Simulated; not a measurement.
# Au(100) / 2 layers MgO / Au(100) under bias, part 2 of 2

Wanted: I(V), the biased transmission and the potential profile of Au(100) / 2 layers MgO / Au(100).

unnamed code; plane-wave DFT, PBE+D3(BJ), PAW files; relaxation of a short slab with its lowest layers held; PAW set soft_1 (the session's first sound run).

So far. Step 2 (Relaxation of a short slab): The largest force component on a free atom ends at 0.027 eV/Å, under the tolerance of 0.03, after 6 steps.

### 3. Under bias

Bulk layers are now laid under and over the relaxed middle, so that the leads repeat exactly. The density is solved on a 7×7 mesh with one point along the slab's normal, since vacuum closes the cell; the transmission takes a finer 18×18 mesh, because tunnelling weighs small parts of the zone. The current is taken at 300 K, and the energy step of 0.036 eV resolves that Fermi function; the density is filled with the wider smearing of 0.1 eV, which the coarser mesh needs. The outer part of each lead acts as a reservoir.

This step: plane-wave DFT, PBE, PAW files; density and current solved under bias between two reservoirs (Landauer), middle relaxed in a short slab, bulk layers laid on; PAW set soft_1.

System of this step: Au(100) / 2 layers MgO / Au(100). The cell holds 29 atoms: 25 Au, 2 O and 2 Mg. Its edges and angles: a = 2.884 Å, b = 2.884 Å, c = 68.344 Å, α = 90.0°, β = 90.0°, γ = 90.0°. It derives from MgO and Au. Regions: left lead, 13 atoms (13 Au); barrier, 4 atoms (2 O and 2 Mg); right lead, 12 atoms (12 Au). Vacuum lies along c.

Input file input.yaml:

```yaml
crystal:
  lattice:
    - [2.8837582304, 0.0, 0.0]
    - [0.0, 2.8837582304, 0.0]
    - [0.0, 0.0, 68.344062414]
  atoms:
    - { symbol: Au, position: [0.0, 0.0, 0.1024229429] }
    - { symbol: Au, position: [0.5, 0.5, 0.1322591119] }
    - { symbol: Au, position: [0.0, 0.0, 0.162095281] }
    - { symbol: Au, position: [0.5, 0.5, 0.19193145] }
    - { symbol: Au, position: [0.0, 0.0, 0.2217676191] }
    - { symbol: Au, position: [0.5, 0.5, 0.2516037881] }
    - { symbol: Au, position: [0.0, 0.0, 0.2814399572] }
    - { symbol: Au, position: [0.5, 0.5, 0.3112761262] }
    - { symbol: Au, position: [0.0, 0.0, 0.3411122953] }
    - { symbol: Au, position: [0.5, 0.5, 0.3709484644] }
    - { symbol: Au, position: [0.0, 0.0, 0.4007846334] }
    - { symbol: Au, position: [0.5, 0.5, 0.4311914749] }
    - { symbol: Au, position: [0.0, 0.0, 0.4613456851] }
    - { symbol: O, position: [0.0, 0.0, 0.4997498167] }
    - { symbol: Mg, position: [0.5, 0.5, 0.498756434] }
    - { symbol: O, position: [0.5, 0.5, 0.5307238306] }
    - { symbol: Mg, position: [0.0, 0.0, 0.5316471109] }
    - { symbol: Au, position: [0.5, 0.5, 0.5690582858] }
    - { symbol: Au, position: [0.0, 0.0, 0.5992153666] }
    - { symbol: Au, position: [0.5, 0.5, 0.6290515356] }
    - { symbol: Au, position: [0.0, 0.0, 0.6588877047] }
    - { symbol: Au, position: [0.5, 0.5, 0.6887238738] }
    - { symbol: Au, position: [0.0, 0.0, 0.7185600428] }
    - { symbol: Au, position: [0.5, 0.5, 0.7483962119] }
    - { symbol: Au, position: [0.0, 0.0, 0.7782323809] }
    - { symbol: Au, position: [0.5, 0.5, 0.80806855] }
    - { symbol: Au, position: [0.0, 0.0, 0.837904719] }
    - { symbol: Au, position: [0.5, 0.5, 0.8677408881] }
    - { symbol: Au, position: [0.0, 0.0, 0.8975770571] }
kpoints:
  mp_grid: { grid: [7, 7, 1] }
hamiltonian:
  xc: pbe
  pseudopotentials: { kind: paw, paw: { folder: soft_1 } }
scf:
  occupations: { method: fermi_dirac, width: 0.1 }
  max_iter: 80
output:
  current_voltage:
    leads: [[4, 6], [23, 25]]
    bias: [0.25, 0.5, 1.0]
    kmesh: [18, 18]
    de: 0.036
    electrode_ends: [12, 17]
  write_potential: true
  write_density: true
  volumetric_format: npy
  elf: true
```

Command:

```sh
$ dft run input.yaml --threads 4 --pin off --max-ram 15360MiB --backend cpu --events-out ev --progress --plain --runs-dir out
```

Numbers of over 12 decimals in the logs are rounded to 6 here.

What it wrote:

```text
[...]
Crystal: 29 atoms, lattice volume = 568.353 Å³
Basis set: ecut = 420 eV, 11073 PW (Γ)
Bands: 305, of which v1, the nominal top of the filled ones, is band 254 counted from 1 (253 counted from 0)
Symmetry: 8 space group operations
[...]
k-points: 10 of 49
[...]
SCF iter   1: F=—  HF=-333778.314909 eV  |F-HF|=—  |Δ(HF+E_count)|=         —  Δρ=7.89e-2  dr2=9.01e1  ethr=3.10e-3  ⟨swp⟩=6.2  Hψ=11662  notcnv=0  defer=87
[...]
SCF iter  12: F=-333766.096372 eV  HF=-333766.096372 eV  |F-HF|=5.59e-9  |Δ(HF+E_count)|=   3.32e-9  Δρ=1.13e-6  dr2=9.17e-9  ethr=1.97e-11  ⟨swp⟩=15.2  Hψ=14988  notcnv=0
SCF 1 converged in 12 iterations: F = -333766.096372 eV  dr2 = 9.17e-9
[...]
bias +0 V, iteration  1: dr2 1.21e-1 eV, mean Fermi level 15.1088 eV
bias +0 V, iteration  2: dr2 9.69e-3 eV, mean Fermi level 15.1069 eV
bias +0 V, iteration  3: dr2 3.60e-4 eV, mean Fermi level 15.1080 eV
bias +0 V, iteration  4: dr2 4.44e-5 eV, mean Fermi level 15.1087 eV
bias +0 V, iteration  5: dr2 5.71e-6 eV, mean Fermi level 15.1087 eV
bias +0 V, iteration  6: dr2 2.93e-7 eV, mean Fermi level 15.1087 eV
bias +0 V, iteration  7: dr2 1.34e-8 eV, mean Fermi level 15.1087 eV
bias +0.25 V, iteration  1: dr2 1.15e1 eV, mean Fermi level 15.1104 eV
bias +0.25 V, iteration  2: dr2 2.02e0 eV, mean Fermi level 15.1068 eV
bias +0.25 V, iteration  3: dr2 2.86e-2 eV, mean Fermi level 15.1056 eV
bias +0.25 V, iteration  4: dr2 1.60e-4 eV, mean Fermi level 15.1055 eV
bias +0.25 V, iteration  5: dr2 8.32e-6 eV, mean Fermi level 15.1054 eV
bias +0.25 V, iteration  6: dr2 1.30e-6 eV, mean Fermi level 15.1055 eV
bias +0.25 V, iteration  7: dr2 1.54e-7 eV, mean Fermi level 15.1055 eV
bias +0.25 V, iteration  8: dr2 2.43e-8 eV, mean Fermi level 15.1055 eV
bias +0.5 V, iteration  1: dr2 5.92e-5 eV, mean Fermi level 15.1024 eV
bias +0.5 V, iteration  2: dr2 7.89e-6 eV, mean Fermi level 15.1022 eV
bias +0.5 V, iteration  3: dr2 1.08e-6 eV, mean Fermi level 15.1023 eV
bias +0.5 V, iteration  4: dr2 1.69e-8 eV, mean Fermi level 15.1023 eV
bias +1 V, iteration  1: dr2 1.35e-3 eV, mean Fermi level 15.0959 eV
bias +1 V, iteration  2: dr2 1.81e-4 eV, mean Fermi level 15.0954 eV
bias +1 V, iteration  3: dr2 7.56e-6 eV, mean Fermi level 15.0954 eV
bias +1 V, iteration  4: dr2 1.98e-7 eV, mean Fermi level 15.0953 eV
bias +1 V, iteration  5: dr2 3.87e-8 eV, mean Fermi level 15.0953 eV
transmission: 226 of 2255 steps passed
transmission: 451 of 2255 steps passed
[...]
transmission: 2475 of 2475 steps passed
[...]
SCF converged after 12 iterations
Free energy (F): -333766.096372 eV
[...]
Internal energy: -333765.897847 eV  (E = F + TS)
E sigma→0 (E₀):  -333765.997110 eV
Entropy (-TS):   -0.198525 eV (-6.846 meV/atom)
Fermi energy:    15.093622 eV
[...]
--- Band table (eV; the first three rows and the last of 10) ---
  k-point 0: bands = [... 250 lower, 13.3461, 13.3498, 13.3498, 13.3516, 13.3774, 13.3774, 13.4560, 13.4560, ... 47 higher]
  k-point 1: bands = [... 250 lower, 13.2848, 13.2975, 13.3292, 13.3463, 13.4386, 13.4448, 13.5275, 13.7722, ... 47 higher]
  k-point 2: bands = [... 250 lower, 13.2309, 13.3353, 13.3412, 13.4147, 13.7770, 14.1230, 14.6344, 14.9827, ... 47 higher]
  k-point 9: bands = [... 250 lower, 17.2108, 17.4967, 17.6807, 17.7177, 17.7483, 18.0583, 18.2800, 18.3370, ... 47 higher]
--- Current–voltage curve ---
  leads      : [4, 6] from 7.00 to 27.39 and [23, 25] from 40.95 to 61.34 Å, reservoirs outside 19.98 and 48.37
  electrodes : end at 31.53 and 38.89 Å
  density    : 332 bands, filled at a thermal energy of 1.000e-1 eV; current at 300 K
  bias (V)   current (A)   every other point   every other energy   edges, levels   drop (V)   electrons moved   misfit (meV)   iterations
        +0      0.0000e0            0.0000e0             0.0000e0        0.0000e0     +0.000            0.00e0           69.7   7
     +0.25     9.6410e-7           9.7755e-7            9.6411e-7      2.8474e-13     +0.239           2.16e-3           69.3   8
      +0.5     1.9354e-6           1.9616e-6            1.9354e-6      1.2939e-12     +0.480           4.32e-3           69.0   4
        +1     3.9183e-6           3.9257e-6            3.9182e-6      1.0158e-11     +0.957           8.60e-3           70.4   5
  At 0 V the conductance is 3.8508e-6 S, 4.6306e13 S/m².
```

Run time: 16 min. Hardware: 4 threads of Arm Neoverse V1, shared host; peak memory 4.7 GiB; 55 min of CPU time.

Reading the cycles: dr2 is the Hartree energy of the density residual (eV), the measure of convergence; HF is the Harris–Foulkes estimate of the energy, which meets the free energy F at convergence.

This run has no spin polarisation although its electron count is odd.

This step gave:

- free energy: -333766.0964 eV
- energy at zero smearing: -333765.9971 eV
- Fermi energy: 15.09 eV
- conductance at 0 V: 4.63e13 S/m²
- conductance at 0 V per cell: 0.04970 G₀
- current at 0.25 V: 9.64e-7 A
- voltage drop at 0.25 V: 0.2394 V
- current at 0.5 V: 1.94e-6 A
- voltage drop at 0.5 V: 0.4796 V
- current at 1 V: 3.92e-6 A
- voltage drop at 1 V: 0.9572 V
- cell area: 8.316 Å²
- I/V at the lowest positive bias, per cell: 0.04977 G₀

Cell area 8.316 Å². Current through one cell, I against bias:

```
bias (V)  current through one cell, I (μA)
   0.000                                 0
   0.250                             0.964
   0.500                              1.94
   1.000                              3.92
```

Curves for up to five of the biases; the window between the two Fermi levels is ±V/2. The transmission per spin, zone mean by energy, zero at the mean Fermi level; read off at these points:

```csv
energy (eV),0 V,0.25 V,0.5 V,1 V
-0.792,-,-,-,0.0650
-0.684,-,-,-,0.0622
-0.576,-,-,-,0.0598
-0.468,-,-,0.0571,0.0577
-0.324,-,0.0546,0.0546,0.0549
-0.216,0.0527,0.0527,0.0527,0.0528
-0.108,0.0511,0.0511,0.0510,0.0512
0.000,0.0496,0.0497,0.0497,0.0498
0.108,0.0486,0.0483,0.0486,0.0487
0.216,0.0478,0.0478,0.0475,0.0476
0.324,-,0.0472,0.0473,0.0468
0.468,-,-,0.0468,0.0455
0.576,-,-,-,0.0452
0.684,-,-,-,0.0452
0.792,-,-,-,0.0428
```

Table of open channels of the leads at 0 V, zone mean by energy, zero at the Fermi level:

```
energy (eV)  channels left  channels right
     -0.288          0.892           0.880
     -0.252          0.892           0.892
     -0.216          0.892           0.904
     -0.180          0.904           0.904
     -0.144          0.917           0.917
     -0.108          0.929           0.929
     -0.072          0.929           0.929
     -0.036          0.929           0.929
      0.000          0.941           0.941
      0.036          0.966           0.966
      0.072          0.966           0.966
      0.108          0.966           0.941
      0.144          0.966           0.966
      0.180          0.978           0.978
      0.216          0.991           0.991
      0.252          0.978           0.966
      0.288          0.966           0.966
```

Table of Hartree potential energy less that at 0 V, planar mean by z:

```
z (Å)  0.25 V (eV)  0.5 V (eV)  1 V (eV)
    0      -0.0057     -0.0109   -0.0216
    2       0.0397      0.0799     0.160
    4       0.0849       0.170     0.340
    6        0.119       0.239     0.477
    8        0.120       0.240     0.479
   10        0.120       0.240     0.479
   12        0.119       0.238     0.476
   14        0.118       0.236     0.472
   16        0.117       0.234     0.467
   18        0.116       0.234     0.465
   20        0.116       0.233     0.463
   22        0.117       0.235     0.467
   24        0.117       0.234     0.466
   26        0.117       0.234     0.465
   28        0.117       0.234     0.466
   30        0.113       0.227     0.452
   32        0.112       0.225     0.449
   34       0.0482      0.0959     0.189
   36      -0.0437     -0.0886    -0.175
   38       -0.112      -0.223    -0.437
   40       -0.119      -0.237    -0.470
   42       -0.123      -0.245    -0.487
   44       -0.122      -0.245    -0.488
   46       -0.122      -0.245    -0.489
   48       -0.122      -0.244    -0.489
   50       -0.121      -0.243    -0.487
   52       -0.123      -0.247    -0.495
   54       -0.125      -0.251    -0.502
   56       -0.128      -0.255    -0.511
   58       -0.127      -0.255    -0.510
   60       -0.127      -0.254    -0.508
   62       -0.127      -0.254    -0.510
   64       -0.102      -0.204    -0.410
   66      -0.0587      -0.117    -0.234
   68      -0.0135     -0.0265   -0.0527
```

Electrostatic potential energy in the ca plane at fractional y = 0.000, with atoms of Au and O and Mg within 0.2 Å of it. With pseudopotentials it is smooth inside the atoms' cores, unlike the true potential.

Ten even steps from '0' (-34 eV) to '9' (18 eV), each cell a mean:
```
96200159999983000389941269710048999999830003
98521379999996312699986799863479999999962136
99876899999999767899999999988899999999987678
99999999999999999999999999999999999999999999
99988999999999888999999999999999999999998889
99644689999998545799998899976789999999975457
97300169999985101489963489830158999999841014
96100048999983000279930159700038999999820002
```
Columns run along c (16.0 Å, from fractional 0.38 to 0.62 of the cell; values clipped at the 3rd and 97th percentile), rows up along a (2.9 Å). Atoms in or near the plane, at fractional coordinates: Au at (0.40, 0.00), Au at (0.46, 0.00), O at (0.50, 0.00), Mg at (0.53, 0.00), Au at (0.60, 0.00).

Valence density in the ca plane at fractional y = 0.000, with atoms of Au and O and Mg within 0.2 Å of it. It is the smooth field of the valence electrons, not physical close to the nuclei.

Ten steps, logarithmic in the rise over the least value, from '0' (0 e/Å³) to '9' (22 e/Å³), each cell a mean:
```
00257886212576421598400000002578852100014788
00135664101344210144100000001356631100013566
11112332000121100000000001111123311111111233
11111111000000000000000011111111111111111111
11111221000011000000000011111122211111111122
11124543101233200021000000111245421111112455
00146775211465310476300000002477752100014677
00257986312577521699500000002589862100015788
```
Columns run along c (16.0 Å, from fractional 0.43 to 0.67 of the cell), rows up along a (2.9 Å). Atoms in or near the plane, at fractional coordinates: Au at (0.46, 0.00), O at (0.50, 0.00), Mg at (0.53, 0.00), Au at (0.60, 0.00), Au at (0.66, 0.00).

ELF in the ca plane at fractional y = 0.000, with atoms of Au and O and Mg within 0.2 Å of it. It is the smooth field of the valence electrons, not physical close to the nuclei.

Ten even steps from '0' (0.03) to '9' (0.81), each cell a mean:
```
11113578753111124687631598797123230011111246
11112456542111123555431389995001200011111235
22222233322122122333321146641000000012222223
22222222222222212222220011100000000022222222
22222223222222212223221123320000000112222222
11112345432111122455421269973000000012221224
11112567642111124566531499996113320011111246
11113579753110135698641596598122130011111256
```
Columns run along c (16.0 Å, from fractional 0.36 to 0.60 of the cell), rows up along a (2.9 Å). Atoms in or near the plane, at fractional coordinates: Au at (0.40, 0.00), Au at (0.46, 0.00), O at (0.50, 0.00), Mg at (0.53, 0.00).

The biased cycles converged, and the potential of a lead differs from one period to the next by at most 70 meV, more than the few hundredths of an eV wanted.

By hand: at 1 V the transmission averages 0.0505 per spin between −V/2 and V/2, so I ≈ G0 T V = 7.748×10⁻⁵ S × 0.0505 × 1 V = 3.9e-6 A, against 3.9e-6 A from the program's sum.

### 4. Slope of the curve

This step: plane-wave DFT, PBE, PAW files; density and current solved under bias between two reservoirs (Landauer), differences of the sweep; PAW set soft_1.

Table of dI/dV by differences by bias:

| bias (V) | dI/dV by differences (G0 a cell) |
| --- | --- |
| 0.125 | 0.0498 |
| 0.375 | 0.0501 |
| 0.750 | 0.0512 |

### 5. What came out

```json
{"conductance at 0 V": "4.6e13 S/m²", "current density at 0.25 V": "1.16e13 A/m²", "current density at 0.5 V": "2.33e13 A/m²", "current density at 1 V": "4.71e13 A/m²", "voltage drop at 1 V": "0.957 V"}
```

The junction passes 4.7e13 A/m² at 1 V and has a conductance of 4.6e13 S/m² at 0 V. With 0.050 G0 per surface cell the junction is in the tunnelling regime. 95.7 % of the bias falls between the cuts in the two leads at 1 V, the rest at the reservoirs. I/V changes by a factor of 1.0 from 0.25 to 1 V: the curve is close to ohmic. The leads' potential fails to repeat by up to 70 meV, more than the few hundredths of an eV wanted. On every other k-point the current differs by up to 1.4 % (at 0.25 V), a sign, though no proof, that the mesh serves. A semilocal functional makes the barrier's gap too small, which is expected to leave the current too high. Spin-orbit coupling is left out, which matters for Au. The MgO is strained by -3.2 % in plane.

[Logs are printed without paths, hosts, clocks, repeated set-up lines and the standing remarks that a program may print on its own settings, such as how far it seeks lower states.]

[Hosts, paths, dates, database ids (printed as entryN), source tags and the programs' standing remarks are cut or masked in the printed files.]
